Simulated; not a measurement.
# Transmission past a defect: Mo wire along [110], 5 atoms a period, vacancy of one Mo, part 3 of 5

Wanted: the relaxed defect and the transmission past it, beside the channels of the perfect wire.

DFT PBE, plane waves, PAW; relaxation of a wire's period (the session's first sound run).

So far, channels at the energy nearest the Fermi level, one spin: step 3 (bands of the perfect wire) 4.

## Step 4: Relaxing the junction

This step: DFT PBE, plane waves, PAW; relaxation of a junction in a wire, ends held.

System of this step: Mo wire along [110], 5 atoms a period, vacancy of one Mo. The cell holds 34 atoms: 34 Mo. Cell: a = 9.960 Å, b = 9.034 Å, c = 28.756 Å, α = 90.0°, β = 90.0°, γ = 90.0°. Regions: held atoms, 20 atoms (20 Mo); free atoms, 14 atoms (14 Mo). Vacuum lies along a and b. The structure's axis is c.

14 atoms at the defect are free to relax, while 20 stay where the perfect wire has them, so that the ends still repeat as a lead. The cutoff is set under the files' recommended one to save time.

File input.yaml:

```yaml
crystal:
  lattice:
    - [9.96, 0.0, 0.0]
    - [0.0, 9.034, 0.0]
    - [0.0, 0.0, 28.7563608621]
  atoms:
    - { symbol: Mo, position: [0.443849877, 0.437848172, 0.0] }
    - { symbol: Mo, position: [0.68657199, 0.450192471, 0.0] }
    - { symbol: Mo, position: [0.361330382, 0.559425646, 0.071428571] }
    - { symbol: Mo, position: [0.591631071, 0.599849118, 0.071428571] }
    - { symbol: Mo, position: [0.575251217, 0.329141848, 0.071428571] }
    - { symbol: Mo, position: [0.443849877, 0.437848172, 0.142857143] }
    - { symbol: Mo, position: [0.68657199, 0.450192471, 0.142857143] }
    - { symbol: Mo, position: [0.361330382, 0.559425646, 0.214285714] }
    - { symbol: Mo, position: [0.591631071, 0.599849118, 0.214285714] }
    - { symbol: Mo, position: [0.575251217, 0.329141848, 0.214285714] }
    - { symbol: Mo, position: [0.443849877, 0.437848172, 0.285714286] }
    - { symbol: Mo, position: [0.68657199, 0.450192471, 0.285714286] }
    - { symbol: Mo, position: [0.361330382, 0.559425646, 0.357142857] }
    - { symbol: Mo, position: [0.591631071, 0.599849118, 0.357142857] }
    - { symbol: Mo, position: [0.575251217, 0.329141848, 0.357142857] }
    - { symbol: Mo, position: [0.446861926, 0.443382819, 0.428571429], spin: 0.6 }
    - { symbol: Mo, position: [0.361330382, 0.559425646, 0.5] }
    - { symbol: Mo, position: [0.591631071, 0.599849118, 0.5] }
    - { symbol: Mo, position: [0.575251217, 0.329141848, 0.5] }
    - { symbol: Mo, position: [0.443849877, 0.437848172, 0.571428571] }
    - { symbol: Mo, position: [0.68657199, 0.450192471, 0.571428571] }
    - { symbol: Mo, position: [0.361330382, 0.559425646, 0.642857143] }
    - { symbol: Mo, position: [0.591631071, 0.599849118, 0.642857143] }
    - { symbol: Mo, position: [0.575251217, 0.329141848, 0.642857143] }
    - { symbol: Mo, position: [0.443849877, 0.437848172, 0.714285714] }
    - { symbol: Mo, position: [0.68657199, 0.450192471, 0.714285714] }
    - { symbol: Mo, position: [0.361330382, 0.559425646, 0.785714286] }
    - { symbol: Mo, position: [0.591631071, 0.599849118, 0.785714286] }
    - { symbol: Mo, position: [0.575251217, 0.329141848, 0.785714286] }
    - { symbol: Mo, position: [0.443849877, 0.437848172, 0.857142857] }
    - { symbol: Mo, position: [0.68657199, 0.450192471, 0.857142857] }
    - { symbol: Mo, position: [0.361330382, 0.559425646, 0.928571429] }
    - { symbol: Mo, position: [0.591631071, 0.599849118, 0.928571429] }
    - { symbol: Mo, position: [0.575251217, 0.329141848, 0.928571429] }
magnetization:
  spin_polarized: true
kpoints:
  mp_grid: { grid: [1, 1, 1] }
scf:
  occupations: { method: fermi_dirac, width: 0.1 }
hamiltonian:
  xc: pbe
relax:
  constraints:
    - { sites: [0, 1, 2, 3, 4, 5, 6, 7, 8, 9, 24, 25, 26, 27, 28, 29, 30, 31, 32, 33] }
  f_tol: 0.07
  max_steps: 30
basis:
  ecutwfc: "340 eV"
```

Command:

```sh
$ dft run input.yaml --threads 8 --pin off --max-ram 16384MiB --backend cpu --events-out ev --progress --plain --runs-dir out
```

Numbers of over 12 decimals in the logs are rounded to 6 here.

Log:

```text
[...]
Warning: crystal.symmetry: narrowed to the stabiliser of the relax constraints — unitary ops 2 → 1; lowered at sites 7, 8, 9, 21, 22, 23 (the operations that carried what is held of a site onto what its image site leaves free; the constrained walk keeps no symmetry that its constraints do not admit)
[...]
Crystal: 34 atoms, lattice volume = 2587.458 Å³
Basis set: ecut = 340 eV, 36869 PW (Γ), exchange–correlation on 120×120×360 points (8 copies of the dense FFT grid, shifted against one another)
Bands: 286, of which v1, the nominal top of the filled ones, is band 238 counted from 1 (237 counted from 0)
Symmetry: 1 space group operations
k-points: 1
[...]
Starting moments: Σ|m| = 0.6 μB on 1 of 34 sites
[...]
SCF iter   1: F=—  HF=-168460.318134 eV  |F-HF|=—  |Δ(HF+E_count)|=         —  Δρ=2.34e-2 (↑2.34e-2 ↓2.34e-2)  dr2=1.74e2  dr2_m=1.38e-2  M=0.325 μB ∫|m|=0.629 μB  β_m=0.30  ethr=3.10e-3  ⟨swp⟩=7.5  Hψ=2360  notcnv=0
[...]
spin=Collinear: LDOS preconditioning applied to the charge; magnetization (m = ρ↑ − ρ↓) channel mixes plain (no charge-response kernel on spin).
SCF iter   2: F=—  HF=-168426.130626 eV  |F-HF|=—  |Δ(HF+E_count)|=    3.42e1  Δρ=1.26e-2 (↑1.26e-2 ↓1.26e-2)  dr2=3.03e1  dr2_m=8.21e-3  M=0.331 μB ∫|m|=0.652 μB  β_m=0.39  ethr=3.10e-3  ⟨swp⟩=3.5  Hψ=1573  notcnv=0
[...]
SCF iter  19: F=-168419.483526 eV  HF=-168419.483695 eV  |F-HF|=1.69e-4  |Δ(HF+E_count)|=   8.29e-4  Δρ=5.57e-5 (↑5.57e-5 ↓2.83e-5)  dr2=2.33e-4  dr2_m=3.44e-5  M=-0.487 μB ∫|m|=1.665 μB  ethr=1.15e-9  ⟨swp⟩=1.0  Hψ=2769  notcnv=0
[...]
iteration 19: the SCF's residuals had fallen too slowly under its mixing. It goes on by minimising its free energy, and can end on another state than longer mixing would; under `scf.algorithm: density_mixing` no SCF does so, but by `scf.convergence.dm_fallback`
SCF iter  20: F=—  HF=-168419.483890 eV  |F-HF|=—  |Δ(HF+E_count)|=   1.95e-4  Δρ=4.63e-5 (↑2.59e-5 ↓4.63e-5)  dr2=1.32e-4  dr2_m=2.39e-5  M=-0.524 μB ∫|m|=1.775 μB  ethr=1.15e-9  ⟨swp⟩=1.0  Hψ=3737  notcnv=0
[...]
SCF iter  24: F=-168419.484424 eV  HF=-168419.484434 eV  |F-HF|=1.05e-5  |Δ(HF+E_count)|=    0.00e0  Δρ=3.41e-6 (↑3.05e-6 ↓3.41e-6)  dr2=1.07e-5  dr2_m=2.89e-8  M=-0.661 μB ∫|m|=2.353 μB  ethr=1.15e-9  ⟨swp⟩=1.0  Hψ=1573  notcnv=0
at 4 of the mixer's solves, the last at iteration 18, it left a direction of its history that read negative out of its fit and stepped the other way along it
SCF 1 converged in 24 iterations: F = -168419.484424 eV  dr2 = 1.07e-5
[...]
relax step   1: F+E_penalty+E_count = -168419.48442405 eV  Δ(F+E_penalty+E_count) = +0.000e0 eV  max|allowed force component| = 1.025e0 eV/Å  Δτ_max = 0.0000 Å  (24 SCF iters, dr2 threshold 1.00e-4 eV, accepted)
[...]
Starting moments: Σ|m| = 0.6 μB on 1 of 34 sites; this step starts from the density that it was given
[...]
SCF iter  12: F=-168419.648531 eV  HF=-168419.648527 eV  |F-HF|=4.66e-6  |Δ(HF+E_count)|=   3.61e-5  Δρ=1.56e-5 (↑1.56e-5 ↓1.36e-5)  dr2=3.00e-6  dr2_m=4.69e-6  M=-1.314 μB ∫|m|=1.706 μB  ethr=2.51e-9  ⟨swp⟩=1.0  Hψ=1891  notcnv=0
SCF 2 converged in 12 iterations: F = -168419.648531 eV  dr2 = 3.00e-6
[...]
relax step   2: F+E_penalty+E_count = -168419.64853132 eV  Δ(F+E_penalty+E_count) = -1.641e-1 eV  max|allowed force component| = 1.087e0 eV/Å  Δτ_max = 0.1594 Å  (12 SCF iters, dr2 threshold 6.56e-5 eV, accepted)
SCF iter   1: F=—  HF=-168419.826209 eV  |F-HF|=—  |Δ(HF+E_count)|=         —  Δρ=1.90e-3 (↑1.90e-3 ↓1.74e-3)  dr2=1.28e0  dr2_m=1.68e-3  M=-1.371 μB ∫|m|=1.770 μB  β_m=0.30  ethr=1.78e-3  ⟨swp⟩=2.5  Hψ=1008  notcnv=0
[...]
SCF iter  11: F=-168419.793608 eV  HF=-168419.793616 eV  |F-HF|=8.83e-6  |Δ(HF+E_count)|=   2.53e-5  Δρ=1.05e-5 (↑8.62e-6 ↓1.05e-5)  dr2=1.29e-5  dr2_m=1.11e-6  M=-1.746 μB ∫|m|=2.348 μB  ethr=2.45e-9  ⟨swp⟩=1.0  Hψ=1835  notcnv=0
SCF 3 converged in 11 iterations: F = -168419.793608 eV  dr2 = 1.29e-5
relax step   3: F+E_penalty+E_count = -168419.79360751 eV  Δ(F+E_penalty+E_count) = -1.451e-1 eV  max|allowed force component| = 3.283e-1 eV/Å  Δτ_max = 0.0636 Å  (11 SCF iters, dr2 threshold 7.39e-5 eV, accepted)
[... from here on, the SCF cycles and remarks between the steps are left out ...]
relax step   4: F+E_penalty+E_count = -168419.88905290 eV  Δ(F+E_penalty+E_count) = -9.545e-2 eV  max|allowed force component| = 4.073e-1 eV/Å  Δτ_max = 0.1376 Å  (16 SCF iters, dr2 threshold 9.82e-6 eV, accepted)
relax step   5: F+E_penalty+E_count = -168419.96667819 eV  Δ(F+E_penalty+E_count) = -7.763e-2 eV  max|allowed force component| = 6.237e-1 eV/Å  Δτ_max = 0.1493 Å  (12 SCF iters, dr2 threshold 1.51e-5 eV, accepted)
relax step   6: F+E_penalty+E_count = -168420.14354005 eV  Δ(F+E_penalty+E_count) = -1.769e-1 eV  max|allowed force component| = 4.725e-1 eV/Å  Δτ_max = 0.1948 Å  (10 SCF iters, dr2 threshold 1.00e-4 eV, accepted)
relax step   7: F+E_penalty+E_count = -168420.34136384 eV  Δ(F+E_penalty+E_count) = -1.978e-1 eV  max|allowed force component| = 3.911e-1 eV/Å  Δτ_max = 0.1941 Å  (10 SCF iters, dr2 threshold 1.00e-4 eV, accepted)
relax step   8: F+E_penalty+E_count = -168420.55585819 eV  Δ(F+E_penalty+E_count) = -2.145e-1 eV  max|allowed force component| = 4.085e-1 eV/Å  Δτ_max = 0.1939 Å  (10 SCF iters, dr2 threshold 8.78e-5 eV, accepted)
relax step   9: F+E_penalty+E_count = -168420.77648834 eV  Δ(F+E_penalty+E_count) = -2.206e-1 eV  max|allowed force component| = 4.335e-1 eV/Å  Δτ_max = 0.1950 Å  (10 SCF iters, dr2 threshold 1.00e-4 eV, accepted)
relax step  10: F+E_penalty+E_count = -168420.98713518 eV  Δ(F+E_penalty+E_count) = -2.106e-1 eV  max|allowed force component| = 4.449e-1 eV/Å  Δτ_max = 0.1952 Å  (8 SCF iters, dr2 threshold 1.00e-4 eV, accepted)
relax step  11: F+E_penalty+E_count = -168421.13745114 eV  Δ(F+E_penalty+E_count) = -1.503e-1 eV  max|allowed force component| = 4.812e-1 eV/Å  Δτ_max = 0.1953 Å  (15 SCF iters, dr2 threshold 1.00e-4 eV, accepted)
relax step  12: F+E_penalty+E_count = -168421.29869564 eV  Δ(F+E_penalty+E_count) = -1.612e-1 eV  max|allowed force component| = 3.218e-1 eV/Å  Δτ_max = 0.1912 Å  (8 SCF iters, dr2 threshold 1.00e-4 eV, accepted)
relax step  13: F+E_penalty+E_count = -168421.41277854 eV  Δ(F+E_penalty+E_count) = -1.141e-1 eV  max|allowed force component| = 3.650e-1 eV/Å  Δτ_max = 0.1929 Å  (8 SCF iters, dr2 threshold 4.63e-5 eV, accepted)
[...]
relax step  23: F+E_penalty+E_count = -168422.18197689 eV  Δ(F+E_penalty+E_count) = -6.288e-2 eV  max|allowed force component| = 4.704e-1 eV/Å  Δτ_max = 0.1746 Å  (7 SCF iters, dr2 threshold 9.64e-5 eV, accepted)
relax step  24: F+E_penalty+E_count = -168422.23358514 eV  Δ(F+E_penalty+E_count) = -5.161e-2 eV  max|allowed force component| = 5.161e-1 eV/Å  Δτ_max = 0.1731 Å  (7 SCF iters, dr2 threshold 1.00e-4 eV, accepted)
relax step  25: F+E_penalty+E_count = -168422.26877069 eV  Δ(F+E_penalty+E_count) = -3.519e-2 eV  max|allowed force component| = 2.719e-1 eV/Å  Δτ_max = 0.0948 Å  (7 SCF iters, dr2 threshold 1.00e-4 eV, accepted)
relax step  26: F+E_penalty+E_count = -168422.28210410 eV  Δ(F+E_penalty+E_count) = -1.333e-2 eV  max|allowed force component| = 1.571e-1 eV/Å  Δτ_max = 0.0400 Å  (7 SCF iters, dr2 threshold 2.05e-5 eV, accepted)
relax step  27: F+E_penalty+E_count = -168422.28903276 eV  Δ(F+E_penalty+E_count) = -6.929e-3 eV  max|allowed force component| = 2.702e-1 eV/Å  Δτ_max = 0.0712 Å  (8 SCF iters, dr2 threshold 6.85e-6 eV, accepted)
relax step  28: F+E_penalty+E_count = -168422.29651360 eV  Δ(F+E_penalty+E_count) = -7.481e-3 eV  max|allowed force component| = 1.034e-1 eV/Å  Δτ_max = 0.0359 Å  (6 SCF iters, dr2 threshold 2.44e-5 eV, accepted)
SCF iter   1: F=—  HF=-168422.313262 eV  |F-HF|=—  |Δ(HF+E_count)|=         —  Δρ=9.38e-4 (↑9.38e-4 ↓9.20e-4)  dr2=1.79e-1  dr2_m=4.20e-4  M=-0.001 μB ∫|m|=0.008 μB  β_m=0.30  ethr=2.30e-4  ⟨swp⟩=3.0  Hψ=1054  notcnv=0
[...]
SCF iter  10: F=-168422.301793 eV  HF=-168422.301793 eV  |F-HF|=2.56e-9  |Δ(HF+E_count)|=   1.34e-8  Δρ=2.28e-7 (↑2.28e-7 ↓2.04e-7)  dr2=7.98e-9  dr2_m=4.15e-10  M=0.000 μB ∫|m|=0.001 μB  ethr=8.44e-12  ⟨swp⟩=1.0  Hψ=1923  notcnv=0
[...]
SCF 29 converged in 10 iterations: F = -168422.301793 eV  dr2 = 7.98e-9
relax step  29: F+E_penalty+E_count = -168422.30179323 eV  Δ(F+E_penalty+E_count) = -5.280e-3 eV  max|allowed force component| = 5.576e-2 eV/Å  Δτ_max = 0.0416 Å  (10 SCF iters, accepted)
NSCF: frozen V_eff on 1 k-points
the band table was solved once a step of the walk had ended and its energy, with any forces and stress, was formed, with the checks that follow a solve (2124 applications of the Hamiltonian). They found nothing against the state; the energy, forces and stress were not computed again (output.eigenvalues in the input reference)
SCF converged after 10 iterations
Magnetization: 0.0001 μB (238.0000 up, 238.0000 down)
Absolute magnetization: 0.0007 μB (∫|ρ↑−ρ↓|, with the PAW one-centre terms)
[...]
Per-site moments (μB) at R_I (Å): [(1.0036408248941004e-5, 0.998284), (-3.1078738380846835e-6, 0.998284), (1.299626262824356e-7, 0.958107), (4.679993532151359e-6, 0.958107), (6.129663033843088e-6, 1.011040), (9.92897074421115e-7, 0.998284), (-1.1012297017011622e-6, 0.998284), (6.625332769089107e-6, 0.958107), (-4.7791504203327265e-6, 0.958107), (8.198399874870538e-6, 1.011040), (-2.5335906116636727e-5, 0.971422), (1. [...]
Free energy (F): -168422.301793 eV
[...]
Internal energy: -168420.802366 eV  (E = F + TS)
E sigma→0 (E₀):  -168421.552080 eV
Entropy (-TS):   -1.499427 eV (-44.101 meV/atom)
Fermi energy:    1.642419 eV
[...]
--- Forces (eV/Å), atoms counted from 1 ---
  atom   1  Mo     0.14253056     0.09769695     0.08630608
  atom   2  Mo    -0.09464955     0.02369109     0.04777887
  atom   3  Mo    -0.14558303    -0.08907437    -0.03690936
  atom   4  Mo     0.03313393     0.01860093     0.01276559
  atom   5  Mo    -0.05245146    -0.03199710     0.03352964
  atom   6  Mo     0.17546117    -0.09263567     0.06653791
  atom   7  Mo    -0.12415492    -0.11597142     0.20167348
  atom   8  Mo     0.00747857    -0.01637175     0.29098456
  atom   9  Mo     0.24958249     0.13914312     0.39784008
  atom  10  Mo    -0.17962681     0.05359578    -0.21724681
  atom  11  Mo    -0.02222493    -0.04528700     0.03272604
  atom  12  Mo     0.02107151     0.03090660    -0.00067182
  atom  13  Mo     0.00102601    -0.00572387     0.01434350
  atom  14  Mo     0.00925336     0.03120269    -0.03833941
  atom  15  Mo     0.01828074    -0.05576015     0.00583408
  atom  16  Mo     0.00483337     0.02005866     0.01258749
  atom  17  Mo     0.05493945     0.00196394     0.00322969
  atom  18  Mo    -0.04787055     0.02696362     0.01380599
  atom  19  Mo    -0.00669451    -0.02330893    -0.04228372
  atom  20  Mo    -0.04109953    -0.01226424     0.02880928
  atom  21  Mo     0.02199353    -0.04352616     0.01942676
  atom  22  Mo    -0.00426908     0.03683020    -0.00768224
  atom  23  Mo    -0.00052680    -0.02061859     0.00161797
  atom  24  Mo     0.03309797     0.03747668    -0.00728419
  atom  25  Mo     0.48878298     0.05762242    -0.63798638
  atom  26  Mo    -0.47154066    -0.34641919    -0.03038079
  atom  27  Mo     0.22124383    -0.14759063    -0.15419260
  atom  28  Mo    -0.41913883     0.31077291     0.53457695
  atom  29  Mo    -0.01416095     0.02924351    -0.81624854
  atom  30  Mo     0.27418549     0.20657773     0.25696140
  atom  31  Mo    -0.13606252     0.15183544     0.02318436
  atom  32  Mo    -0.07602672    -0.09613651    -0.06688374
  atom  33  Mo     0.08632887    -0.02537670    -0.05588643
  atom  34  Mo    -0.00711639    -0.10615653     0.02749148
  max |Σ_I F_I| component: 3.65e-5 eV/Å
--- Band table (eV) ---
  k-point 0 ↑: bands = [... 234 lower, 1.4351, 1.5152, 1.6045, 1.6173, 1.6570, 1.6967, 1.7785, 1.8248, ... 44 higher]
  k-point 0 ↓: bands = [... 234 lower, 1.4351, 1.5152, 1.6045, 1.6173, 1.6570, 1.6967, 1.7785, 1.8248, ... 44 higher]
--- Relaxed structure (29 steps of the walk, 29 accepted, 0 SCFs on fresh bases) ---
  F+E_penalty+E_count = -168422.30179323 eV   max|allowed force component| = 5.576e-2 eV/Å
  atoms:
    - { symbol: Mo, position: [0.443850, 0.437848, 5.882350938046135e-11] }
    - { symbol: Mo, position: [0.686572, 0.450192, 5.882350938046135e-11] }
    - { symbol: Mo, position: [0.361330382, 0.559426, 0.071429] }
    - { symbol: Mo, position: [0.591631, 0.599849, 0.071429] }
    - { symbol: Mo, position: [0.575251217, 0.329142, 0.071429] }
    - { symbol: Mo, position: [0.443850, 0.437848, 0.142857] }
    - { symbol: Mo, position: [0.686572, 0.450192, 0.142857] }
    - { symbol: Mo, position: [0.361330382, 0.559426, 0.214286] }
    - { symbol: Mo, position: [0.591631, 0.599849, 0.214286] }
    - { symbol: Mo, position: [0.575251217, 0.329142, 0.214286] }
    - { symbol: Mo, position: [0.451706, 0.455095, 0.289543] }
    - { symbol: Mo, position: [0.687697, 0.466919, 0.286115] }
    - { symbol: Mo, position: [0.390754, 0.584570, 0.361904] }
    - { symbol: Mo, position: [0.614335, 0.659102, 0.340032] }
    - { symbol: Mo, position: [0.583123, 0.443919, 0.383668] }
    - { symbol: Mo, position: [0.584497, 0.618334, 0.448300] }
    - { symbol: Mo, position: [0.457378, 0.531812, 0.530767] }
    - { symbol: Mo, position: [0.669393, 0.618350, 0.544587] }
    - { symbol: Mo, position: [0.699591, 0.436874, 0.481538] }
    - { symbol: Mo, position: [0.583347, 0.324233, 0.558861] }
    - { symbol: Mo, position: [0.754494, 0.425786, 0.606365] }
    - { symbol: Mo, position: [0.403657, 0.319536, 0.631616] }
    - { symbol: Mo, position: [0.531317, 0.536411, 0.625853] }
    - { symbol: Mo, position: [0.623579, 0.260819, 0.659102] }
    - { symbol: Mo, position: [0.443850, 0.437848, 0.714286] }
    - { symbol: Mo, position: [0.686572, 0.450192, 0.714286] }
    - { symbol: Mo, position: [0.361330382, 0.559426, 0.785714] }
    - { symbol: Mo, position: [0.591631, 0.599849, 0.785714] }
    - { symbol: Mo, position: [0.575251217, 0.329142, 0.785714] }
    - { symbol: Mo, position: [0.443850, 0.437848, 0.857143] }
    - { symbol: Mo, position: [0.686572, 0.450192, 0.857143] }
    - { symbol: Mo, position: [0.361330382, 0.559426, 0.928571] }
    - { symbol: Mo, position: [0.591631, 0.599849, 0.928571] }
    - { symbol: Mo, position: [0.575251217, 0.329142, 0.928571] }
```

It took 12 min on 8 threads of Arm Neoverse V1, shared host; peak memory 3.6 GiB; 88 min of CPU time.

Relaxation path (22 of 29):

```
step  energy less that of the first step (eV)  largest force component (eV/Å)
   1                                   0.0000                          1.0248
   2                                  -0.1641                          1.0873
   4                                  -0.4046                          0.4073
   5                                  -0.4823                          0.6237
   6                                  -0.6591                          0.4725
   8                                  -1.0714                          0.4085
   9                                  -1.2921                          0.4335
  10                                  -1.5027                          0.4449
  12                                  -1.8143                          0.3218
  13                                  -1.9284                          0.3650
  14                                  -2.0232                          0.3048
  16                                  -2.1543                          0.2796
  17                                  -2.2251                          0.2749
  18                                  -2.3044                          0.4390
  20                                  -2.4707                          0.7039
  21                                  -2.5431                          0.6085
  22                                  -2.6347                          0.4347
  24                                  -2.7492                          0.5161
  25                                  -2.7843                          0.2719
  26                                  -2.7977                          0.1571
  28                                  -2.8121                          0.1034
  29                                  -2.8174                          0.0558
```

The atoms that moved most (Å):

```
atom     dx      dy      dz  length
Mo22  0.422  -2.167  -0.323   2.231
Mo16  1.371   1.581   0.567   2.168
Mo20  1.389  -1.026  -0.361   1.765
Mo19  1.238   0.973  -0.531   1.662
Mo18  0.775   0.167   1.282   1.507
Mo17  0.957  -0.249   0.885   1.327
Mo15  0.078   1.037   0.763   1.290
Mo21  0.676  -0.220   1.005   1.231
```

Numbers from this step:

* energy at zero smearing: -168421.5521 eV
* absolute moment: 0 μB

The largest force component on a free atom ends at 0.056 eV/Å, under the limit of 0.07.  11 atoms of the wire itself, hydrogen apart, moved by over 0.45 Å, up to 2.23 Å.

(Continued in part 4 of 5.)

[Logs are printed without paths, hosts, clocks, repeated set-up lines and the standing remarks that a program may print on its own settings, such as how far it seeks lower states.]

[Hosts, paths, dates, database ids (printed as entryN), source tags and the programs' standing remarks are cut or masked in the printed files.]
